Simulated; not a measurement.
## Rh(111) / 4 layers Zn(0001) / Rh(111): conductance against the thread count

A convergence study of Rh(111) / 4 layers Zn(0001) / Rh(111) over the thread count.

Calculated with an electronic-structure code; plane-wave DFT, PBE, PAW files; ballistic transport by layer matching (Landauer), zero bias.

## (1) Starting point

The cell holds 14 atoms: 10 Rh and 4 Zn. Cell: a = 2.689 Å, b = 2.689 Å, c = 31.672 Å, α = 90.0°, β = 90.0°, γ = 120.0°. It derives from Rh and Zn. Regions: lead, 10 atoms (10 Rh); films, 4 atoms (4 Zn). The structure is stacked along c, and the current runs across the ab planes.

## (2) Rung 1

This rung of a ladder sets the thread count to 1. Energies from -0.27 to 0.27 eV in steps of 0.036 eV cover the slope of the Fermi function at 300 K, so the program can form a conductance.

File input.yaml:

```yaml
crystal:
  lattice:
    - [2.6891977995, 0.0, 0.0]
    - [-1.3445988998, 2.3289136102, 0.0]
    - [0.0, 0.0, 31.6719062901]
  atoms:
    - { symbol: Rh, position: [0.0, 0.0, 0.0346635404] }
    - { symbol: Rh, position: [0.3333333333, 0.6666666667, 0.1039906213] }
    - { symbol: Rh, position: [0.6666666667, 0.3333333333, 0.1733177022] }
    - { symbol: Rh, position: [0.0, 0.0, 0.2426447831] }
    - { symbol: Zn, position: [0.3333333333, 0.6666666667, 0.3156494724] }
    - { symbol: Zn, position: [0.6666666667, 0.3333333333, 0.3923317702] }
    - { symbol: Zn, position: [0.3333333333, 0.6666666667, 0.469014068] }
    - { symbol: Zn, position: [0.6666666667, 0.3333333333, 0.5456963659] }
    - { symbol: Rh, position: [0.0, 0.0, 0.6187010552] }
    - { symbol: Rh, position: [0.3333333333, 0.6666666667, 0.6880281361] }
    - { symbol: Rh, position: [0.6666666667, 0.3333333333, 0.7573552169] }
    - { symbol: Rh, position: [0.0, 0.0, 0.8266822978] }
    - { symbol: Rh, position: [0.3333333333, 0.6666666667, 0.8960093787] }
    - { symbol: Rh, position: [0.6666666667, 0.3333333333, 0.9653364596] }
kpoints:
  mp_grid: { grid: [13, 13, 1] }
hamiltonian:
  xc: pbe
scf:
  occupations: { method: fermi_dirac, width: 0.1 }
output:
  transmission:
    leads: [[0, 1]]
    kmesh: [20, 20]
    e_range: [-0.27, 0.27]
    de: 0.036
```

Command:

```
dft run input.yaml --threads 1 --pin off --max-ram 12288MiB --backend cpu --events-out ev --progress --plain --runs-dir out
```

Numbers of over 12 decimals in the logs are rounded to 6 here.

The program printed:

```text
Engine: dft, x86_64-unknown-linux-gnu
Pseudopotentials: kind: paw
Pseudopotential: Rh, paw, valence charge 17, recommended cutoff 420 eV (normal), Rh.paw
Pseudopotential: Zn, paw, valence charge 12, recommended cutoff 420 eV (normal), Zn.paw
Functional definition: PBE
  parameter kappa = 0.804
  parameter beta = 0.066725
  exchange = pbe_x(kappa = kappa, mu = beta*pi^2/3)
  correlation = pbe_c(beta = beta)
Crystal: 14 atoms, lattice volume = 198.358 Å³
Basis set: ecut = 420 eV, 3927 PW (Γ)
Bands: 131, of which v1, the nominal top of the filled ones, is band 109 counted from 1 (108 counted from 0)
Symmetry: 12 space group operations
Space group: P-3m1 (ITA 164), of the structure as read, at distance tolerance 5.8e-5 Å
k-points: 21 of 169
Non-local potential: Rh, projectors of the file, l = 0: 3, l = 1: 2, l = 2: 2, l = 3: 1
Non-local potential: Zn, projectors of the file, l = 0: 2, l = 1: 2, l = 2: 3, l = 3: 1
PAW form: soft (Blöchl's): semilocal exchange-correlation on the pseudo side does not see the compensation charge
PAW one-centre angular grid: Rh, 590 points (default); XC on 64 Gauss nodes
PAW one-centre angular grid: Zn, 590 points (default); XC on 64 Gauss nodes
Initial density: superposition of atomic densities (neutral atoms: chi_scale 0, normalization atom), corrected by the library's trained network
Initial wavefunctions: pseudopotential atomic-orbital guess
Functional: x = pbe(κ = 0.804, μ = 0.219515), c = pbe(β = 0.066725)
SCF iter   1: F=—  HF=-77305.464930 eV  |F-HF|=—  |Δ(HF+E_count)|=         —  Δρ=4.44e-3  dr2=9.73e-1  ethr=1.77e-3  ⟨swp⟩=5.3  Hψ=9445  notcnv=0  defer=27
preconditioner: auto → Kerker (q_TF=auto, 2.772 Å⁻¹)  [metal: Δε(μ)=0.004 eV  Ē_g=7.751 eV  σ=0.100 eV  W_gap=0.01  n_scr=68 (ndim 8)  ℏωp=31.0 eV  f_vac=0.000  D(μ)=14.99/eV (n_scr^D=186)]
SCF iter   2: F=—  HF=-77305.464362 eV  |F-HF|=—  |Δ(HF+E_count)|=   5.68e-4  Δρ=2.31e-3  dr2=5.02e-1  ethr=4.47e-4  ⟨swp⟩=1.1  Hψ=3173  notcnv=0  defer=39
SCF iter   3: F=—  HF=-77305.461126 eV  |F-HF|=—  |Δ(HF+E_count)|=   3.24e-3  Δρ=1.74e-3  dr2=7.31e-2  ethr=2.30e-4  ⟨swp⟩=1.0  Hψ=2658  notcnv=0  defer=39
SCF iter   4: F=—  HF=-77305.458287 eV  |F-HF|=—  |Δ(HF+E_count)|=   2.84e-3  Δρ=6.94e-4  dr2=4.38e-3  ethr=3.35e-5  ⟨swp⟩=2.0  Hψ=3030  notcnv=0  defer=39
SCF iter   5: F=—  HF=-77305.458055 eV  |F-HF|=—  |Δ(HF+E_count)|=   2.31e-4  Δρ=2.15e-4  dr2=8.62e-4  ethr=2.01e-6  ⟨swp⟩=2.0  Hψ=2929  notcnv=0  defer=39
SCF iter   6: F=—  HF=-77305.458028 eV  |F-HF|=—  |Δ(HF+E_count)|=   2.70e-5  Δρ=6.96e-5  dr2=6.23e-5  ethr=3.95e-7  ⟨swp⟩=1.0  Hψ=2658  notcnv=0  defer=39
SCF iter   7: F=—  HF=-77305.458583 eV  |F-HF|=—  |Δ(HF+E_count)|=   5.55e-4  Δρ=2.78e-5  dr2=1.51e-5  ethr=2.86e-8  ⟨swp⟩=1.3  Hψ=2676  notcnv=0  defer=39
SCF iter   8: F=—  HF=-77305.458582 eV  |F-HF|=—  |Δ(HF+E_count)|=   4.07e-7  Δρ=9.77e-6  dr2=1.28e-6  ethr=6.92e-9  ⟨swp⟩=1.0  Hψ=2658  notcnv=0  defer=39
SCF iter   9: F=—  HF=-77305.458582 eV  |F-HF|=—  |Δ(HF+E_count)|=   2.84e-9  Δρ=1.04e-5  dr2=3.28e-7  ethr=5.86e-10  ⟨swp⟩=2.0  Hψ=3531  notcnv=0  defer=39
SCF iter  10: F=-77305.458582 eV  HF=-77305.458582 eV  |F-HF|=3.61e-8  |Δ(HF+E_count)|=   8.25e-8  Δρ=2.47e-6  dr2=3.72e-8  ethr=4.59e-11  ⟨swp⟩=8.9  Hψ=8023  notcnv=0
SCF 1 converged in 10 iterations: F = -77305.458582 eV  dr2 = 3.72e-8
  greatest PAW one-centre occupation: 1.000 electrons in one spin orbital (limit 2), on the Rh atom at site 10 (counted from 0), in its partial waves of l = 0
transmission: 229 of 2288 steps passed
transmission: 458 of 2288 steps passed
[...]
transmission: 2288 of 2288 steps passed
SCF converged after 10 iterations
Free energy (F): -77305.458582 eV
Harris-Foulkes:  -77305.458582 eV  (|F-HF|=3.61e-8)
Internal energy: -77304.966909 eV  (E = F + TS)
E sigma→0 (E₀):  -77305.212745 eV
Entropy (-TS):   -0.491674 eV (-35.120 meV/atom)
Fermi energy:    18.867405 eV
--- Per-component energies (eV) ---
  E_band       = -867.930416
  E_kinetic    = 6259.311200
  E_local      = -49087.341819  (includes V_loc(G=0)·N_el)
  E_nonlocal   = 5989.874449
  E_hartree    = 21623.773452
  E_xc         = -2770.735552
  E_vxc        = -2997.428035  (∫ρ·V_xc dr)
  E_paw        = -43169.576430  (= ΣΔE_a)
  E_vpaw       = -4279.884950  (= ΣTr[D̂ρ^β])
  E_aug_tail   = 0.007113  (compensation charges beyond the density's cutoff)
  E_ewald      = -16150.279322
  E_smearing   = -0.491674  (= −TS)
  E_closure    = -0.000000  (closes the sum)
  Σ components = -77305.458582   (vs F -77305.458582, Δ=0.00e0)
--- Band table (eV; the first three rows and the last of 21) ---
  k-point 0: bands = [... 105 lower, 17.8070, 17.8623, 17.8623, 17.8878, 17.8878, 18.0543, 18.0543, 18.0983, ... 18 higher]
  k-point 1: bands = [... 105 lower, 17.6753, 17.6814, 17.8383, 17.8634, 17.9666, 17.9850, 17.9898, 18.1081, ... 18 higher]
  k-point 2: bands = [... 105 lower, 17.2542, 17.4701, 17.5132, 17.6775, 17.7763, 17.9755, 18.0066, 18.1878, ... 18 higher]
  k-point 20: bands = [... 105 lower, 18.9936, 19.0789, 19.0864, 19.2075, 19.2412, 19.2460, 19.4233, 19.7474, ... 18 higher]
--- Transmission ---
  basis      : 55 plane waves across, 52 finite elements along
  points     : 44, standing for a mesh of 20 x 20
  filling    : by the input's occupations and mesh, since the crystals that have channels conduct as metals do. If one of these is a semiconductor, that mesh has misplaced its level
  energies   : 16 from -0.270000 to 0.270000 eV about the Fermi level, 0.036000 eV apart; the leads are filled to 0.000000 eV, and channels, transmission and decay are at 0.018000 eV
  crystal 0  : Rh1, at the sites [0, 1], period 2.1957 Å, over 21.96 Å; its Hamiltonian steps by up to 1.5 meV
    offset         : up to 0.0000 Å between an atom of the period and one for which it stands
    filled         : 8.3 meV under the level at which it is neutral
    channels       : 1.770000e0 a spin
    conductance    : 2.1558e15 S/m² at 300 K; may be off by some 0.0 % by where its bands' edges are placed, 5.5 % from the k-mesh, 0.5 % from the distance to neutral
  junction   : crystal 0 to crystal 0, -1.50 to 27.98 Å
    transmission   : 7.359274e-1 a spin
    conductance    : 8.8750e14 S/m² at 300 K (9.5735e14 on every other point, 8.9625e14 on every other energy)
    error estimate : 1.0 % from the energy spacing and 2.4 % from band edges of the leads and from resonances (wavevectors taken as independent; lower de), 7.3 % from the k-mesh, 0.7 % from the steps of its leads' Hamiltonians or their offsets (lay more layers), 0.6 % from the distance to neutral
    resistance     : 6.6293e-4 Ω µm² beyond half of each lead's own
```

Run time: 88 s. Hardware: 1 thread of Intel Xeon Platinum 8375C at 2.90GHz (Ice Lake), shared host; peak memory 0.75 GiB.

The column dr2 measures how far the density is from self-consistency, as an energy; F and HF (Harris–Foulkes) agree once it is small.

This step gave:

* free energy: -77305.4586 eV
* energy at zero smearing: -77305.2127 eV
* Fermi energy: 18.87 eV
* cell area: 6.263 Å²
* step of the lead's potential: 1.5 meV
* ballistic conductance of the lead: 2.16e15 S/m²
* estimated errors of the lead's conductance: 0, 5.5, 0.5 % (band edges, k-mesh, distance from neutral)
* lead conductance per cell: 1.743 G₀
* conductance of the junction: 8.88e14 S/m²
* junction conductance per cell: 0.7174 G₀
* estimated errors of the junction's conductance: 1, 2.4, 7.3, 0.7, 0.6 % (energy step, band edges, k-mesh, leads' steps, distance from neutral)
* area resistance that the stack adds (contact term taken off, spin by spin): 0.6629 fΩ m²

Per spin. Transmission, zone mean against energy, zero at the Fermi level:

```csv
energy (eV),"transmission, zone mean"
-0.270,0.590
-0.234,0.614
-0.198,0.640
-0.162,0.646
-0.126,0.636
-0.090,0.663
-0.054,0.678
-0.018,0.704
0.018,0.736
0.054,0.737
0.090,0.754
0.126,0.771
0.162,0.775
0.198,0.783
0.234,0.791
0.270,0.815
```

Per spin. The open channels, zone mean, lead by energy, zero at the Fermi level:

```csv
energy (eV),"open channels, zone mean, lead"
-0.270,1.77
-0.234,1.83
-0.198,1.83
-0.162,1.77
-0.126,1.71
-0.090,1.70
-0.054,1.68
-0.018,1.67
0.018,1.77
0.054,1.77
0.090,1.89
0.126,1.89
0.162,1.95
0.198,1.94
0.234,1.97
0.270,1.95
```

Transmission over k1 and k2. At -0.0180 eV from the Fermi level (the log's summary may quote the solved energy on the other side of it).

Values, 12 rows by 16 columns, each cell a mean:
```
0.32 0.44 0.79 0.95 0.99 0.98 0.96 0.72 0.42 0.47 0.27 0.01 0.23 0.29 0.01 0.41
0.56 0.87 0.57 0.58 0.99 0.99 0.99 0.71 0.47 0.79 0.61 0.22 0.14 0.22 0.13 0.09
0.78 0.97 0.85 0.95 0.99 0.97 0.97 0.98 0.95 0.85 0.98 0.89 0.54 0.30 0.21 0.28
0.67 0.98 1.00 0.98 0.98 0.99 0.99 0.99 0.99 0.98 0.98 0.99 0.95 0.55 0.08 0.01
0.47 0.90 0.92 0.96 0.97 0.99 1.00 0.98 0.98 0.99 0.98 0.98 0.96 0.85 0.54 0.51
0.34 0.53 0.45 0.84 0.98 0.99 1.00 0.90 0.67 0.95 1.00 0.98 0.94 0.64 0.53 0.33
0.34 0.47 0.75 0.70 0.99 0.98 0.99 1.00 0.92 0.95 1.00 0.99 0.98 0.85 0.84 0.72
0.42 0.14 0.31 0.81 0.99 0.99 0.97 0.98 1.00 1.00 1.00 0.99 0.97 0.99 0.99 0.96
0.62 0.11 0.03 0.36 0.87 0.99 0.99 0.99 0.98 0.98 0.97 0.98 0.98 0.99 0.99 0.98
0.51 0.29 0.22 0.39 0.23 0.55 0.87 0.70 0.67 0.85 0.98 0.99 0.95 0.58 0.70 0.94
0.34 0.11 0.03 0.42 0.07 0.04 0.40 0.54 0.53 0.84 0.98 0.99 0.97 0.83 0.72 0.56
0.36 0.39 0.26 0.47 0.53 0.36 0.46 0.30 0.36 0.45 0.63 0.78 0.84 0.73 0.52 0.29
```
Columns: k1 (b1) from -0.5 to 0.45; rows upwards: k2 (b2) from -0.5 to 0.45.

The lead's potential steps by 1.5 meV from period to period, small in itself. The program estimates the junction's conductance to 7.3 % from the k-mesh, 0.6 % from the leads' distance from neutral and 0.7 % from their steps.

By hand: 1/G − 1/G_lead = 1/0.8875 − 1/2.156 = 0.663 fΩ m² with G in 10¹⁵ S/m².

## (3) Rung 2

This rung of a ladder sets the thread count to 2.

input.yaml is that of step 2.

Command:

```
dft run input.yaml --threads 2 --pin off --max-ram 12288MiB --backend cpu --events-out ev --progress --plain --runs-dir out
```

The program printed:

```text
[...]
Crystal: 14 atoms, lattice volume = 198.358 Å³
Basis set: ecut = 420 eV, 3927 PW (Γ)
Bands: 131, of which v1, the nominal top of the filled ones, is band 109 counted from 1 (108 counted from 0)
[... 1 set-up line as in the run before ...]
[...]
k-points: 21 of 169
[...]
--- Transmission ---
  basis      : 55 plane waves across, 52 finite elements along
  points     : 44, standing for a mesh of 20 x 20
[...]
filled         : 8.3 meV under the level at which it is neutral
    channels       : 1.770000e0 a spin
[...]
junction   : crystal 0 to crystal 0, -1.50 to 27.98 Å
    transmission   : 7.359272e-1 a spin
[...]
resistance     : 6.6293e-4 Ω µm² beyond half of each lead's own
[key lines of the parts left out:]
SCF converged after 10 iterations
Free energy (F): -77305.458582 eV
Fermi energy:    18.867405 eV
```

Wall time 70 s (2 threads); peak memory 0.84 GiB; 96 s of CPU time.

The conductance of the junction is 8.9e14 S/m², 0 % under the 8.9e14 S/m² of the last finished run, within the error estimates, leads' steps apart, of 7.3 and 7.3 %.

## (4) Rung 3

This rung of a ladder sets the thread count to 4.

input.yaml is that of step 3.

Command:

```
dft run input.yaml --threads 4 --pin off --max-ram 12288MiB --backend cpu --events-out ev --progress --plain --runs-dir out
```

The program printed:

```text
[...]
Crystal: 14 atoms, lattice volume = 198.358 Å³
Basis set: ecut = 420 eV, 3927 PW (Γ)
Bands: 131, of which v1, the nominal top of the filled ones, is band 109 counted from 1 (108 counted from 0)
[... 1 set-up line as in the run before ...]
[...]
k-points: 21 of 169
[...]
--- Transmission ---
  basis      : 55 plane waves across, 52 finite elements along
  points     : 44, standing for a mesh of 20 x 20
[...]
filled         : 8.3 meV under the level at which it is neutral
    channels       : 1.770000e0 a spin
[...]
junction   : crystal 0 to crystal 0, -1.50 to 27.98 Å
    transmission   : 7.359273e-1 a spin
[...]
resistance     : 6.6293e-4 Ω µm² beyond half of each lead's own
[key lines of the parts left out:]
SCF converged after 10 iterations
Free energy (F): -77305.458582 eV
Fermi energy:    18.867405 eV
```

It took 27 s on 4 threads; peak memory 1.1 GiB; 95 s of CPU time.

Per spin. Table of transmission, zone mean by energy, zero at the Fermi level:

```csv
energy (eV),"transmission, zone mean"
-0.270,0.590
-0.234,0.614
-0.198,0.640
-0.162,0.646
-0.126,0.636
-0.090,0.663
-0.054,0.678
-0.018,0.704
0.018,0.736
0.054,0.737
0.090,0.754
0.126,0.771
0.162,0.775
0.198,0.783
0.234,0.791
0.270,0.815
```

The conductance of the junction is 8.9e14 S/m², 0 % under the 8.9e14 S/m² of the last finished run, within the error estimates, leads' steps apart, of 7.3 and 7.3 %.

## (5) Rung 4

This rung of a ladder sets the thread count to 8.

input.yaml is that of step 4.

Command:

```
dft run input.yaml --threads 8 --pin off --max-ram 12288MiB --backend cpu --events-out ev --progress --plain --runs-dir out
```

The program printed:

```text
[...]
Crystal: 14 atoms, lattice volume = 198.358 Å³
Basis set: ecut = 420 eV, 3927 PW (Γ)
Bands: 131, of which v1, the nominal top of the filled ones, is band 109 counted from 1 (108 counted from 0)
[... 1 set-up line as in the run before ...]
[...]
k-points: 21 of 169
[...]
--- Transmission ---
  basis      : 55 plane waves across, 52 finite elements along
  points     : 44, standing for a mesh of 20 x 20
[...]
filled         : 8.3 meV under the level at which it is neutral
    channels       : 1.770000e0 a spin
[...]
junction   : crystal 0 to crystal 0, -1.50 to 27.98 Å
    transmission   : 7.359273e-1 a spin
[...]
resistance     : 6.6293e-4 Ω µm² beyond half of each lead's own
[key lines of the parts left out:]
SCF converged after 10 iterations
Free energy (F): -77305.458582 eV
Fermi energy:    18.867405 eV
```

Wall time 17 s (8 threads); peak memory 1.4 GiB; 1.8 min of CPU time.

The conductance of the junction is 8.9e14 S/m², 0 % under the 8.9e14 S/m² of the last finished run, within the error estimates, leads' steps apart, of 7.3 and 7.3 %.

## (6) All levels side by side

Times are wall times on the hardware named with each run. The runs compared:

```csv
no.,rung,conductance of the junction (S/m²),"area resistance that the stack adds (contact term taken off, spin by spin) (fΩ m²)",time,memory (GiB)
1,1,8.88e14,0.6629,88 s,0.75
2,2,8.88e14,0.6629,70 s,0.84
3,4,8.88e14,0.6629,27 s,1.1
4,8,8.88e14,0.6629,17 s,1.4
```

The runs together. Table of transmission, zone mean, 1 = 2 = 4 = 8 by energy, zero at the Fermi level:

```csv
energy (eV),"transmission, zone mean, 1 = 2 = 4 = 8"
-0.270,0.590
-0.234,0.614
-0.198,0.640
-0.162,0.646
-0.126,0.636
-0.090,0.663
-0.054,0.678
-0.018,0.704
0.018,0.736
0.054,0.737
0.090,0.754
0.126,0.771
0.162,0.775
0.198,0.783
0.234,0.791
0.270,0.815
```

## (7) Results

```json
{
  "conductance, thread count 1": "0.8875×10¹⁵ S/m²",
  "conductance, thread count 2": "0.8875×10¹⁵ S/m²",
  "conductance, thread count 4": "0.8875×10¹⁵ S/m²",
  "conductance, thread count 8": "0.8875×10¹⁵ S/m²"
}
```

In words: Over the ladder the conductance spans 0 %. From 1 to 8 threads the wall time goes from 88 s to 17 s, a factor of 5.2; the host was shared, so this is rough. The conductance moves by 0 % at most.

[Logs are printed without paths, hosts, clocks, repeated set-up lines and the standing remarks that a program may print on its own settings, such as how far it seeks lower states.]

[Hosts, paths, dates, database ids (printed as entryN), source tags and the programs' standing remarks are cut or masked in the printed files.]
